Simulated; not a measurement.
# Random alloy of the polar orthorhombic (Pca2_1) HfO2 with Si on Hf sites line, x = 0.0312 (96 atoms): relaxation and levels of theory

Which bonds does the relaxation leave, and how do the Kohn-Sham gap, forces and pressure change with k-mesh and functional?

Calculated with an electronic-structure code: Kohn-Sham DFT, PBE, PAW (set soft_2), plane waves; cutoff 420 eV, k-mesh 2×2×2, fermi-dirac smearing of 0.025 eV.

**The cell**

The cell holds 96 atoms: 31 Hf, 64 O and 1 Si. Cell: a = 10.517 Å, b = 10.078 Å, c = 10.138 Å, α = 90.0°, β = 90.0°, γ = 90.0°. It derives from HfO2 (polar orthorhombic (Pca2_1) HfO2 with Si on Hf sites) and SiO2, repeated 2×2×2. Polar orthorhombic (Pca2_1) HfO2 with Si on Hf sites: 96 atoms, 1 of 32 Hf sites given to Si at random, cell and internal coordinates interpolated linearly between the end members (Vegard's rule); not relaxed, displaced by a Gaussian of 0.02 Å. Lattice constants are starting values near those of PBE.

Cell and atoms were relaxed with PBE. The walk converged after 9 steps by the program's count, with a largest force component of 0.0135 eV/Å; it began at an r.m.s. force component of 0.57 eV/Å. The edges went from 10.517, 10.078, 10.138 to 10.651, 10.113, 10.177 Å, and the volume from 11.193 to 11.417 Å³ an atom (+2.0 %).

The input of the reference single point:

```yaml
crystal:
  lattice:
    - [10.65068, 0.00587, -0.09848]
    - [0.00563, 10.11323, 0.02151]
    - [-0.09493, 0.02164, 10.17681]
  atoms:
    - { symbol: Hf, position: [0.01494, 0.13584, 0.1328] }
    - { symbol: Hf, position: [0.48613, 0.37433, 0.38323] }
    - { symbol: Hf, position: [0.26625, 0.36499, 0.13484] }
    - { symbol: Hf, position: [0.2362, 0.13067, 0.38279] }
    [... 90 atom lines left out ...]
    - { symbol: O, position: [0.61516, 0.76945, 0.49371] }
    - { symbol: O, position: [0.90987, 0.74126, 0.75311] }
kpoints:
  mp_grid: { grid: [2, 2, 2] }
hamiltonian:
  xc: pbe
scf:
  occupations: { method: fermi_dirac, width: 0.025 }
output:
  forces: true
  stress: true
  populations: true
  dos:
    method: { smearing: { sigma: 0.08 } }
    de: 0.05
    projected: { site_lists: { Hf: [Hf], O: [O], Si: [Si] } }
  eigenvalues: true
  write_density: true
  write_potential: true
  volumetric_format: npy
```

**Bonds after relaxation**

Bonds by pair of elements; cutoffs follow the first minimum of g(r), held within bounds set by covalent radii, and pairs that aren't listed don't count as bonded:

| pair A-B | cutoff (Å) | bonds | mean length (Å) | spread (Å) | shortest (Å) | B about A | A about B |
| --- | --- | --- | --- | --- | --- | --- | --- |
| O-Hf | 2.82 | 216 | 2.17 | 0.105 | 1.99 | 3.38 | 6.97 |
| O-Si | 2.12 | 5 | 1.81 | 0.049 | 1.74 | 0.078 | 5 |

How many atoms have how many bonded neighbours:

| element | mean | 3 | 4 | 5 | 6 | 7 |
| --- | --- | --- | --- | --- | --- | --- |
| Hf | 6.97 | 0 | 0 | 0 | 1 | 30 |
| O | 3.45 | 35 | 29 | 0 | 0 | 0 |
| Si | 5 | 0 | 0 | 1 | 0 | 0 |

**Levels of theory**

Single points at the relaxed geometry:

| functional | k-mesh | Kohn-Sham gap (eV) | pressure (GPa) | r.m.s. force component (eV/Å) | SCF cycles | time |
| --- | --- | --- | --- | --- | --- | --- |
| PBE | 2×2×2 | 4.380 | 0.02 | 0.003 | 9 | 11 s |
| PBE | 2×3×3 | 4.373 | 0.02 | 0.003 | 9 | 16 s |
| PBE | 1×1×1 | 4.433 | 0.07 | 0.011 | 9 | 4.3 s |
| HSE06 | 1×1×1 | 6.095 | -5.74 | 0.065 | 20 | 57 s |
| r2SCAN | 2×2×2 | 4.885 | -5.73 | 0.039 | 10 | 16 s |
| PBEsol | 2×2×2 | 4.281 | -7.33 | 0.033 | 10 | 12 s |

The gap is that between the highest filled and lowest empty Kohn-Sham level on the run's k-points. Cutoffs: 420 eV for PBE, HSE06 and PBEsol; 500 eV for r2SCAN.

**Findings**

The Kohn-Sham gap is 4.38 eV with PBE on the 2×2×2 mesh and 4.37 eV on 2×3×3. On the 1×1×1 mesh HSE06 changes the gap by +1.66 eV against PBE. Carrying that shift over to the 2×3×3 mesh gives 4.37 + 1.66 = 6.04 eV, an estimate that takes the shift to be alike at all k-points. On the reference's mesh the gap changes with r2SCAN by +0.51 eV and PBEsol by -0.10 eV. Against the reference the pressure changes with r2SCAN by -5.8 GPa and PBEsol by -7.4 GPa; a negative change means a smaller volume than PBE would take. The denser mesh moves the energy by -0.0 meV/atom and the pressure by -0.00 GPa.

Limits: All single points share the geometry relaxed with PBE. One random arrangement of the atoms on their sites. Spin–orbit coupling is left out, which matters for the levels of the heavy elements. In some runs the program notes that the exchange threshold is loose for the stress and the SCF threshold is loose for the stress.

Wall times in the study that this comes from, which may hold more runs than are used here (Hf31SiO64, 96 atoms), all on 1 × NVIDIA H100 80GB HBM3 with 6 threads of AMD EPYC 7R13 (Zen 3), shared host:

| run | level | k-mesh | cutoff | wall time |
| --- | --- | --- | --- | --- |
| SCF | PBE | 2×2×2 | 420 eV | 4.5 s |
| cell relaxation | PBE | 2×2×2 | 420 eV | 40 s |
| SCF and DOS | PBE | 2×2×2 | 420 eV | 11 s |
| SCF and DOS | PBE | 2×3×3 | 420 eV | 16 s |
| SCF and DOS | PBE | 1×1×1 | 420 eV | 4.3 s |
| SCF and DOS | HSE06 | 1×1×1 | 420 eV | 57 s |
| SCF and DOS | r2SCAN | 2×2×2 | 500 eV | 16 s |
| SCF and DOS | PBEsol | 2×2×2 | 420 eV | 12 s |

[Logs are printed without paths, hosts, clocks, repeated set-up lines and the standing remarks that a program may print on its own settings, such as how far it seeks lower states.]

[Hosts, paths, dates, database ids (printed as entryN), source tags and the programs' standing remarks are cut or masked in the printed files.]
